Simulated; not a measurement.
## Simulated STM of Ni monolayer on Ti(0001), started ferromagnetic

Aim: Tersoff-Hamann images and vacuum spectra of Ni monolayer on Ti(0001), started ferromagnetic.

Calculated with an electronic-structure code; plane-wave DFT, PBE, built-in PAW, in the first sound run; inputs show where later runs differ.

### 1. Set-up

The cell holds 10 atoms: 8 Ti and 2 Ni. Cell: a = 5.900 Å, b = 2.950 Å, c = 26.053 Å, α = 90.0°, β = 90.0°, γ = 60.0°. Vacuum lies along c.

Coordinates:

```cif
data_structure
_symmetry_space_group_name_H-M 'P 1'
_symmetry_Int_Tables_number 1
_cell_length_a 5.9000
_cell_length_b 2.9500
_cell_length_c 26.0530
_cell_angle_alpha 90.000
_cell_angle_beta 90.000
_cell_angle_gamma 60.000
_cell_volume 392.70
loop_
_atom_site_label
_atom_site_type_symbol
_atom_site_fract_x
_atom_site_fract_y
_atom_site_fract_z
_atom_site_occupancy
Ti1 Ti 0.00000 0.00000 0.32626 1
Ti2 Ti 0.50000 0.00000 0.32626 1
Ti3 Ti 0.33333 0.66667 0.41616 1
Ti4 Ti 0.83333 0.66667 0.41616 1
Ti5 Ti 0.00000 0.00000 0.50607 1
Ti6 Ti 0.50000 0.00000 0.50607 1
Ti7 Ti 0.33333 0.66667 0.59597 1
Ti8 Ti 0.83333 0.66667 0.59597 1
Ni9 Ni 0.00000 0.00000 0.67374 1
Ni10 Ni 0.50000 0.00000 0.67374 1
```

### 2. Relaxing the slab

The structure is relaxed first, because levels and dipoles at a surface follow the positions of the outer atoms.

input.yaml

```yaml
crystal:
  lattice:
    - [5.9, 0.0, 0.0]
    - [1.475, 2.5547749412, 0.0]
    - [0.0, 0.0, 26.0529895]
  atoms:
    - { symbol: Ti, position: [0.0, 0.0, 0.326258144] }
    - { symbol: Ti, position: [0.5, 0.0, 0.326258144] }
    - { symbol: Ti, position: [0.33333333, 0.66666667, 0.4161633735] }
    - { symbol: Ti, position: [0.83333333, 0.66666667, 0.4161633735] }
    - { symbol: Ti, position: [0.0, 0.0, 0.506068603] }
    - { symbol: Ti, position: [0.5, 0.0, 0.506068603] }
    - { symbol: Ti, position: [0.33333333, 0.66666667, 0.5959738325] }
    - { symbol: Ti, position: [0.83333333, 0.66666667, 0.5959738325] }
    - { symbol: Ni, position: [0.0, 0.0, 0.673741856], spin: 3.0 }
    - { symbol: Ni, position: [0.5, 0.0, 0.673741856], spin: 3.0 }
magnetization:
  spin_polarized: true
kpoints:
  mp_grid: { grid: [6, 11, 1] }
hamiltonian:
  xc: pbe
scf:
  occupations: { method: fermi_dirac, width: 0.1 }
  convergence: { dr2_threshold: 1.0e-08 }
efield:
  axis: 3
  dipole_correction: true
  ramp_position: 0.97
  ramp_width: 0.06
relax:
  f_tol: 0.015
  max_steps: 90
  constraints: [{ sites: [0, 1, 2, 3] }]
output:
  write_potential: true
  write_density: true
  volumetric_format: npy
```

Launch:

```bash
> dft run input.yaml --threads 8 --pin off --max-ram 12288MiB --backend cpu --events-out ev --progress --plain --runs-dir out
```

Numbers of over 12 decimals in the logs are rounded to 6 here.

The program printed:

```text
Warning: crystal.symmetry: narrowed to the stabiliser of the k-point mesh — unitary ops 4 → 2; excluded 2 operations that carry a point of the 6×11×1 mesh (shift [0, 0, 0]) off the mesh (the run samples exactly the mesh kpoints.mp_grid names, as under crystal.symmetry.detect: false, and its converged state has the mesh's symmetry, not the crystal's; ε∞, the Born charges and the force constants of a linear response (`dielectric:` by the response, `phonons.method: dfpt`) are averaged over those of the crystal's operations that the state keeps within a tolerance, where `mesh_tensors`, `unaveraged_element` or `gamma_mean_max_change_ev_ang2` stands beside them; [rest of the remark cut]
Warning: where an SCF of this run starts from atoms to list the orders of its open shells, Ni (sites 8, 9, from 0) starts with 2.00 μB on its 3d shell, in the place of the 3.00 μB that the deck gives it: its open shells can hold no more by Hund's first rule. To start from spheres of the given moment, type scf.initial_density.shell_occupations: []
Engine: dft, aarch64-unknown-linux-gnu
Pseudopotentials: kind: paw
Pseudopotential: Ti, paw, valence charge 12, recommended cutoff 420 eV (normal), Ti.paw
Pseudopotential: Ni, paw, valence charge 18, recommended cutoff 420 eV (normal), Ni.paw
Functional definition: PBE
  parameter kappa = 0.804
  parameter beta = 0.066725
  exchange = pbe_x(kappa = kappa, mu = beta*pi^2/3)
  correlation = pbe_c(beta = beta)
Crystal: 10 atoms, lattice volume = 392.701 Å³
Basis set: ecut = 420 eV, 7607 PW (Γ), exchange–correlation on 80×40×360 points (8 copies of the dense FFT grid, shifted against one another)
Bands: 83, of which v1, the nominal top of the filled ones, is band 66 counted from 1 (65 counted from 0)
Symmetry: 2 space group operations
k-points: 34 of 66 (time reversal used)
Non-local potential: Ti, projectors of the file, l = 0: 3, l = 1: 2, l = 2: 3, l = 3: 1
Non-local potential: Ni, projectors of the file, l = 0: 3, l = 1: 2, l = 2: 3, l = 3: 1
PAW form: soft (Blöchl's): semilocal exchange-correlation on the pseudo side does not see the compensation charge
PAW one-centre angular grid: Ti, 590 points (default); XC on 64 Gauss nodes
PAW one-centre angular grid: Ni, 590 points (default); XC on 64 Gauss nodes
Initial density: superposition of atomic densities (neutral atoms: chi_scale 0, normalization atom)
Starting moments: Σ|m| = 6 μB on 2 of 10 sites
Initial wavefunctions: pseudopotential atomic-orbital guess
Functional: x = pbe(κ = 0.804, μ = 0.219515), c = pbe(β = 0.066725)
SCF iter   1: F=—  HF=-31677.759933 eV  |F-HF|=—  |Δ(HF+E_count)|=         —  Δρ=2.97e-2 (↑2.97e-2 ↓2.58e-2)  dr2=1.47e2  dr2_m=5.44e-1  M=2.647 μB ∫|m|=3.534 μB  β_m=0.89  ethr=3.10e-3  p=-0.000 e·Å  D=-1.69e-7 V/Å  ΔV_dip=0.00 eV  dr2_dipole=2.69e0  V_vac-E_F(+/−)=7.94/7.94 eV  ⟨swp⟩=9.1  Hψ=25743  notcnv=0
Mixer restart at iter 1: flushing history
efield: sawtooth ramp at fractional position 0.9700 (set: `efield.ramp_position`, or a place that a band, a saddle search or an elastic batch's reference lends), width 0.0600; the density the first Hamiltonian is built on has a dipole p = -0.000 e·Å; the dipole correction subtracts the counter field D = -1.69e-7 V/Å, which shifts the + side's vacuum level by +0.00 eV against the − side's; the planar-averaged density in the ramp window peaks in size at 3.6e-6 e/Å³
preconditioner: auto → LDOS  [metal: Δε(μ)=0.007 eV  Ē_g=3.073 eV  σ=0.100 eV  W_gap=0.02  n_scr=62 (ndim 8)  ℏωp=13.5 eV  f_vac=0.503  D(μ)=15.77/eV (n_scr^D=140)]
spin=Collinear: LDOS preconditioning applied to the charge; magnetization (m = ρ↑ − ρ↓) channel mixes plain (no charge-response kernel on spin).
SCF iter   2: F=—  HF=-31673.141060 eV  |F-HF|=—  |Δ(HF+E_count)|=    4.62e0  Δρ=1.94e-2 (↑1.94e-2 ↓1.33e-2)  dr2=3.96e1  dr2_m=1.80e-1  M=2.236 μB ∫|m|=3.331 μB  β_m=0.45  ethr=3.10e-3  p=0.013 e·Å  D=6.09e-3 V/Å  ΔV_dip=-0.16 eV  dr2_dipole=3.20e-2  V_vac-E_F(+/−)=5.75/5.91 eV  ⟨swp⟩=4.6  Hψ=10648  notcnv=1
density mixer auto → msr1: a metal under ldos (density of states about μ 3.33 of a free-electron gas's, 62 screened modes)
SCF iter   3: F=—  HF=-31672.705188 eV  |F-HF|=—  |Δ(HF+E_count)|=   4.36e-1  Δρ=1.14e-2 (↑1.12e-2 ↓1.14e-2)  dr2=2.01e1  dr2_m=2.31e-1  M=1.724 μB ∫|m|=2.707 μB  β_m=0.69  ethr=3.10e-3  p=-0.003 e·Å  D=-1.20e-3 V/Å  ΔV_dip=0.03 eV  dr2_dipole=9.46e0  V_vac-E_F(+/−)=3.87/3.84 eV  ⟨swp⟩=4.5  Hψ=10417  notcnv=2
SCF iter   4: F=—  HF=-31673.029640 eV  |F-HF|=—  |Δ(HF+E_count)|=   3.24e-1  Δρ=1.08e-2 (↑1.08e-2 ↓1.04e-2)  dr2=5.41e-1  dr2_m=3.83e-1  M=1.447 μB ∫|m|=2.320 μB  β_m=0.85  ethr=3.10e-3  p=0.046 e·Å  D=2.11e-2 V/Å  ΔV_dip=-0.55 eV  dr2_dipole=1.14e-2  V_vac-E_F(+/−)=3.88/4.43 eV  ⟨swp⟩=2.4  Hψ=7231  notcnv=0
SCF iter   5: F=—  HF=-31673.310813 eV  |F-HF|=—  |Δ(HF+E_count)|=   2.81e-1  Δρ=1.08e-2 (↑5.37e-3 ↓1.08e-2)  dr2=3.35e-1  dr2_m=2.32e-1  M=1.184 μB ∫|m|=1.865 μB  β_m=0.92  ethr=4.10e-4  p=0.037 e·Å  D=1.69e-2 V/Å  ΔV_dip=-0.44 eV  dr2_dipole=1.20e-1  V_vac-E_F(+/−)=4.17/4.61 eV  ⟨swp⟩=3.4  Hψ=9013  notcnv=0
SCF iter   6: F=—  HF=-31673.781294 eV  |F-HF|=—  |Δ(HF+E_count)|=   4.70e-1  Δρ=1.47e-2 (↑1.47e-2 ↓6.32e-3)  dr2=1.41e0  dr2_m=8.05e-2  M=0.967 μB ∫|m|=1.498 μB  β_m=0.68  ethr=2.54e-4  p=0.045 e·Å  D=2.08e-2 V/Å  ΔV_dip=-0.54 eV  dr2_dipole=2.11e-2  V_vac-E_F(+/−)=3.71/4.26 eV  ⟨swp⟩=3.7  Hψ=13764  notcnv=0
SCF iter   7: F=—  HF=-31673.565926 eV  |F-HF|=—  |Δ(HF+E_count)|=         —  Δρ=8.89e-3 (↑8.89e-3 ↓5.66e-3)  dr2=1.18e0  dr2_m=1.76e-1  M=0.394 μB ∫|m|=0.745 μB  β_m=0.68  ethr=2.54e-4  p=0.021 e·Å  D=9.82e-3 V/Å  ΔV_dip=-0.26 eV  dr2_dipole=3.79e-1  V_vac-E_F(+/−)=3.87/4.13 eV  ⟨swp⟩=3.3  Hψ=12044  notcnv=0
SCF iter   8: F=—  HF=-31673.539128 eV  |F-HF|=—  |Δ(HF+E_count)|=   2.68e-2  Δρ=2.94e-3 (↑2.94e-3 ↓2.34e-3)  dr2=1.87e0  dr2_m=2.19e-3  M=0.085 μB ∫|m|=0.225 μB  β_m=0.84  ethr=2.54e-4  p=0.007 e·Å  D=3.07e-3 V/Å  ΔV_dip=-0.08 eV  dr2_dipole=8.91e-1  V_vac-E_F(+/−)=3.98/4.06 eV  ⟨swp⟩=2.8  Hψ=8805  notcnv=0
SCF iter   9: F=—  HF=-31673.543827 eV  |F-HF|=—  |Δ(HF+E_count)|=   4.70e-3  Δρ=1.39e-3 (↑1.39e-3 ↓8.59e-4)  dr2=3.45e-2  dr2_m=5.18e-4  M=0.030 μB ∫|m|=0.147 μB  β_m=0.79  ethr=2.54e-4  p=0.016 e·Å  D=7.45e-3 V/Å  ΔV_dip=-0.19 eV  dr2_dipole=9.72e-3  V_vac-E_F(+/−)=4.16/4.35 eV  ⟨swp⟩=2.2  Hψ=7584  notcnv=0
[...]
SCF iter   6: F=—  HF=-31673.828124 eV  |F-HF|=—  |Δ(HF+E_count)|=   3.64e-6  Δρ=2.25e-5 (↑8.77e-6 ↓2.25e-5)  dr2=2.73e-6  dr2_m=4.69e-7  M=-1.471 μB ∫|m|=1.914 μB  β_m=0.59  ethr=5.63e-9  p=0.008 e·Å  D=3.65e-3 V/Å  ΔV_dip=-0.10 eV  dr2_dipole=4.93e-7  V_vac-E_F(+/−)=4.19/4.28 eV  ⟨swp⟩=2.0  Hψ=8235  notcnv=0
SCF iter   7: F=—  HF=-31673.828124 eV  |F-HF|=—  |Δ(HF+E_count)|=   4.35e-9  Δρ=1.27e-5 (↑1.27e-5 ↓4.30e-6)  dr2=5.95e-7  dr2_m=1.78e-7  M=-1.471 μB ∫|m|=1.914 μB  β_m=0.61  ethr=2.07e-9  p=0.008 e·Å  D=3.63e-3 V/Å  ΔV_dip=-0.09 eV  dr2_dipole=3.95e-8  V_vac-E_F(+/−)=4.19/4.28 eV  ⟨swp⟩=2.1  Hψ=10143  notcnv=0
SCF iter   8: F=—  HF=-31673.828124 eV  |F-HF|=—  |Δ(HF+E_count)|=   2.85e-8  Δρ=5.96e-6 (↑2.73e-6 ↓5.96e-6)  dr2=1.03e-7  dr2_m=4.58e-8  M=-1.470 μB ∫|m|=1.914 μB  β_m=0.69  ethr=4.51e-10  p=0.008 e·Å  D=3.65e-3 V/Å  ΔV_dip=-0.09 eV  dr2_dipole=2.89e-9  V_vac-E_F(+/−)=4.19/4.28 eV  ⟨swp⟩=2.7  Hψ=9786  notcnv=0
SCF iter   9: F=—  HF=-31673.828125 eV  |F-HF|=—  |Δ(HF+E_count)|=   1.99e-7  Δρ=2.13e-6 (↑1.18e-6 ↓2.13e-6)  dr2=3.79e-8  dr2_m=5.02e-9  M=-1.470 μB ∫|m|=1.914 μB  β_m=0.78  ethr=7.81e-11  p=0.008 e·Å  D=3.65e-3 V/Å  ΔV_dip=-0.10 eV  dr2_dipole=9.28e-9  V_vac-E_F(+/−)=4.19/4.28 eV  ⟨swp⟩=2.9  Hψ=9912  notcnv=0
SCF iter  10: F=—  HF=-31673.828125 eV  |F-HF|=—  |Δ(HF+E_count)|=   3.47e-8  Δρ=7.59e-7 (↑7.59e-7 ↓5.58e-7)  dr2=1.18e-8  dr2_m=7.12e-10  M=-1.470 μB ∫|m|=1.914 μB  β_m=0.74  ethr=2.87e-11  p=0.008 e·Å  D=3.65e-3 V/Å  ΔV_dip=-0.10 eV  dr2_dipole=3.90e-9  V_vac-E_F(+/−)=4.19/4.28 eV  ⟨swp⟩=2.7  Hψ=10130  notcnv=0
SCF iter  11: F=—  HF=-31673.828125 eV  |F-HF|=—  |Δ(HF+E_count)|=   1.01e-8  Δρ=4.39e-7 (↑4.39e-7 ↓3.86e-7)  dr2=8.00e-10  dr2_m=5.75e-10  M=-1.470 μB ∫|m|=1.914 μB  β_m=0.87  ethr=8.98e-12  p=0.008 e·Å  D=3.65e-3 V/Å  ΔV_dip=-0.10 eV  dr2_dipole=6.75e-11  V_vac-E_F(+/−)=4.19/4.28 eV  ⟨swp⟩=3.0  Hψ=10935  notcnv=0
SCF iter  12: F=-31673.828125 eV  HF=-31673.828125 eV  |F-HF|=6.04e-10  |Δ(HF+E_count)|=   2.64e-9  Δρ=3.77e-7 (↑1.82e-7 ↓3.77e-7)  dr2=9.01e-10  dr2_m=2.11e-10  M=-1.470 μB ∫|m|=1.914 μB  ethr=1.00e-12  p=0.008 e·Å  D=3.65e-3 V/Å  ΔV_dip=-0.10 eV  dr2_dipole=3.60e-11  V_vac-E_F(+/−)=4.19/4.28 eV  ⟨swp⟩=5.2  Hψ=33291  notcnv=0
SCF 4 converged in 12 iterations: F = -31673.828125 eV  dr2 = 9.01e-10
relax step   4: F+E_penalty+E_count = -31673.82812470 eV  Δ(F+E_penalty+E_count) = -1.586e-3 eV  max|allowed force component| = 6.047e-3 eV/Å  Δτ_max = 0.0119 Å  (12 SCF iters, accepted)
NSCF: frozen V_eff on 34 k-points
the search or the solves at the SCF's close seem to have found levels that the self-consistency loop had missed (the run counts 1). By its estimate they hold 1.47e-11 electrons. The energies and the density leave them out; if the run goes on with those levels, later outputs use occupations computed again with them
WARN: The output density's exchange-correlation potential varies sharply where the density is thin. Do not read a vacuum level from v_tot or v_xc, or from such a field of the output density. On a cell that repeats whose density bears no net charge and no dipole along the vacuum's axis use v_es (v_loc + v_h of the components); under efield.dipole_correction with no amplitude use v_es + v_field, which holds any externa [...]
an SCF from ferrimagnetic starting moments (0.48, -0.48, 0.00, 0.00, 0.00, 0.00, 0.00, 0.00, 3.00, 3.00 Bohr magnetons, atom by atom) was not made, so that it is not known whether that order lies lower: the deck asks for what bars it, or types moments that do (magnetization.spin_polarized, in the input reference, names some of the keys), or the run goes by scf.lower_state_search: light, the default, which as a rule tries one only behind a close that has lost an order of both signs, or on which an open d or half-filled 4f shell of a PAW file has lost a moment that was set nearer to Hund's than to what is left; [rest of the remark cut]
SCF converged after 12 iterations
Magnetization: -1.4698 μB (65.2651 up, 66.7349 down)
Absolute magnetization: 1.9146 μB (∫|ρ↑−ρ↓|, with the PAW one-centre terms)
Spin contamination: 0.3236 ħ² per cell (⟨S²⟩ above its minimum at these occupations)
Per-site moments (μB) at R_I (Å): [(-0.523531, 1.194628), (-0.523531, 1.194628), (0.069586, 1.194628), (0.069586, 1.194628), (-0.017129, 1.179850), (-0.017129, 1.179850), (0.00974169, 1.018524), (0.00974169, 1.018524), (0.0073585, 1.018524), (0.0073585, 1.018524)]
Free energy (F): -31673.828125 eV
Harris-Foulkes:  -31673.828125 eV  (|F-HF|=6.04e-10)
Internal energy: -31673.340720 eV  (E = F + TS)
E sigma→0 (E₀):  -31673.584422 eV
Entropy (-TS):   -0.487405 eV (-48.741 meV/atom)
Fermi energy:    3.322743 eV
Dipole field:    D = 0.003655 V/Å  (p = 0.007933 e·Å, saw-weighted, corrected)
Work function:   Φ+ = 4.1878 eV   Φ− = 4.2831 eV
Levels:          The Fermi level and band energies are counted from a zero that moves with the ramp; work functions are not
--- Per-component energies (eV) ---
  E_band       = -3310.618152
  E_kinetic    = 2738.625167
  E_local      = -162850.864097  (includes V_loc(G=0)·N_el)
  E_nonlocal   = 1349.358659
  E_hartree    = 79538.008152
  E_xc         = -941.906417
  E_vxc        = -1183.968930  (∫ρ·V_xc dr)
  E_paw        = -11651.828831  (= ΣΔE_a)
  E_vpaw       = -2439.579884  (= ΣTr[D̂ρ^β])
  E_aug_tail   = 0.002083  (compensation charges beyond the density's cutoff)
  E_efield     = 0.000014  (sawtooth field / dipole correction)
  E_vefield    = -0.208001  (∫n·V_field dr)
  E_ewald      = 60145.264550
  E_smearing   = -0.487405  (= −TS)
  E_closure    = -0.000000  (closes the sum)
  Σ components = -31673.828125   (vs F -31673.828125, Δ=0.00e0)
--- Forces (eV/Å), atoms counted from 1 ---
  atom   1  Ti     0.00034006    -0.00009574     0.53767557
  atom   2  Ti     0.00034006    -0.00009574     0.53767557
  atom   3  Ti    -0.00036459     0.00015656    -0.53742989
  atom   4  Ti    -0.00036459     0.00015656    -0.53742989
  atom   5  Ti     0.00010419    -0.00008184    -0.00217234
  atom   6  Ti     0.00010419    -0.00008184    -0.00217234
  atom   7  Ti    -0.00006493     0.00028226     0.00604679
  atom   8  Ti    -0.00006493     0.00028226     0.00604679
  atom   9  Ni    -0.00001461    -0.00026133    -0.00411201
  atom  10  Ni    -0.00001461    -0.00026133    -0.00411201
  max |Σ_I F_I| component: 1.62e-5 eV/Å
--- Band table (eV; the first three rows and the last of 68) ---
  k-point 0 ↑: bands = [... 62 lower, 3.2974, 3.4400, 3.7897, 3.8205, 3.8732, 4.0869, 4.0869, 4.1650, ... 13 higher]
  k-point 1 ↑: bands = [... 62 lower, 3.3090, 3.3558, 3.6304, 3.7159, 3.7748, 3.8853, 4.0024, 4.0377, ... 13 higher]
  k-point 2 ↑: bands = [... 62 lower, 2.9590, 3.2605, 3.2703, 3.4219, 3.4631, 3.6839, 3.6953, 3.8252, ... 13 higher]
  k-point 33 ↓: bands = [... 62 lower, 2.6945, 2.8233, 2.9411, 3.0457, 3.1091, 3.2476, 3.4428, 3.4949, ... 13 higher]
--- Relaxed structure (4 steps of the walk, 4 accepted, 0 SCFs on fresh bases) ---
  F+E_penalty+E_count = -31673.82812470 eV   max|allowed force component| = 6.047e-3 eV/Å
  atoms:
    - { symbol: Ti, position: [0.0, 0.0, 0.326258144] }
    - { symbol: Ti, position: [0.5, 0.0, 0.326258144] }
    - { symbol: Ti, position: [0.333333, 0.66666667, 0.416163] }
    - { symbol: Ti, position: [0.833333, 0.66666667, 0.416163] }
    - { symbol: Ti, position: [-3.0517484192875355e-5, -3.2027116270223725e-5, 0.507183] }
    - { symbol: Ti, position: [0.499969, -3.2027116270223725e-5, 0.507183] }
    - { symbol: Ti, position: [0.333232, 0.666771, 0.595393] }
    - { symbol: Ti, position: [0.833232, 0.666771, 0.595393] }
    - { symbol: Ni, position: [-0.000105653, 6.870077040482898e-5, 0.664015] }
    - { symbol: Ni, position: [0.499894, 6.870077040482898e-5, 0.664015] }
```

Elapsed: 5.1 min, on 8 threads of Arm Neoverse V2, shared host; peak memory 2.6 GiB; 40 min of CPU time.

The steps of the relaxation:

```
step  energy less that of the first step (eV)  largest force component (eV/Å)
   1                                   0.0000                          0.9873
   2                                  -0.2292                          0.5375
   3                                  -0.2709                          0.0962
   4                                  -0.2724                          0.0060
```

The atoms that moved most (Å):

```
atom      dx     dy      dz  length
Ni10  -0.001  0.000  -0.253   0.253
 Ni9  -0.001  0.000  -0.253   0.253
 Ti6   0.000  0.000   0.029   0.029
 Ti5   0.000  0.000   0.029   0.029
 Ti7   0.000  0.000  -0.015   0.015
 Ti8   0.000  0.000  -0.015   0.015
```

The relaxed structure:

```cif
data_structure
_symmetry_space_group_name_H-M 'P 1'
_symmetry_Int_Tables_number 1
_cell_length_a 5.9000
_cell_length_b 2.9500
_cell_length_c 26.0530
_cell_angle_alpha 90.000
_cell_angle_beta 90.000
_cell_angle_gamma 60.000
_cell_volume 392.70
loop_
_atom_site_label
_atom_site_type_symbol
_atom_site_fract_x
_atom_site_fract_y
_atom_site_fract_z
_atom_site_occupancy
Ti1 Ti 0.00000 0.00000 0.32626 1
Ti2 Ti 0.50000 0.00000 0.32626 1
Ti3 Ti 0.33333 0.66667 0.41616 1
Ti4 Ti 0.83333 0.66667 0.41616 1
Ti5 Ti 0.99997 0.99997 0.50718 1
Ti6 Ti 0.49997 0.99997 0.50718 1
Ti7 Ti 0.33323 0.66677 0.59539 1
Ti8 Ti 0.83323 0.66677 0.59539 1
Ni9 Ni 0.99989 0.00007 0.66401 1
Ni10 Ni 0.49989 0.00007 0.66401 1
```

Numbers from this step:

| Property | Result |
| --- | --- |
| energy at zero smearing | -31673.5844 eV |
| total moment | -1.470 μB |
| work function, upper face | 4.188 eV |
| work function, lower face | 4.283 eV |
| dipole along the normal | 0.007933 e·Å |
| step between the vacuum levels | -0.09525 eV |

Site moment by atom:

```
atom  site moment (μB)
 Ti1            -0.524
 Ti2            -0.524
 Ti3             0.070
 Ti4             0.070
 Ti5            -0.017
 Ti6            -0.017
 Ti7             0.010
 Ti8             0.010
 Ni9             0.007
Ni10             0.007
```

The relaxation took 4 steps and lowered the energy by 0.27 eV; the largest force on the free atoms ends at 0.0060 eV/Å.

The work function of the upper face is 4.19 eV.

(Continued in part 2 of 5.)

[Logs are printed without paths, hosts, clocks, repeated set-up lines and the standing remarks that a program may print on its own settings, such as how far it seeks lower states.]

[Hosts, paths, dates, database ids (printed as entryN), source tags and the programs' standing remarks are cut or masked in the printed files.]
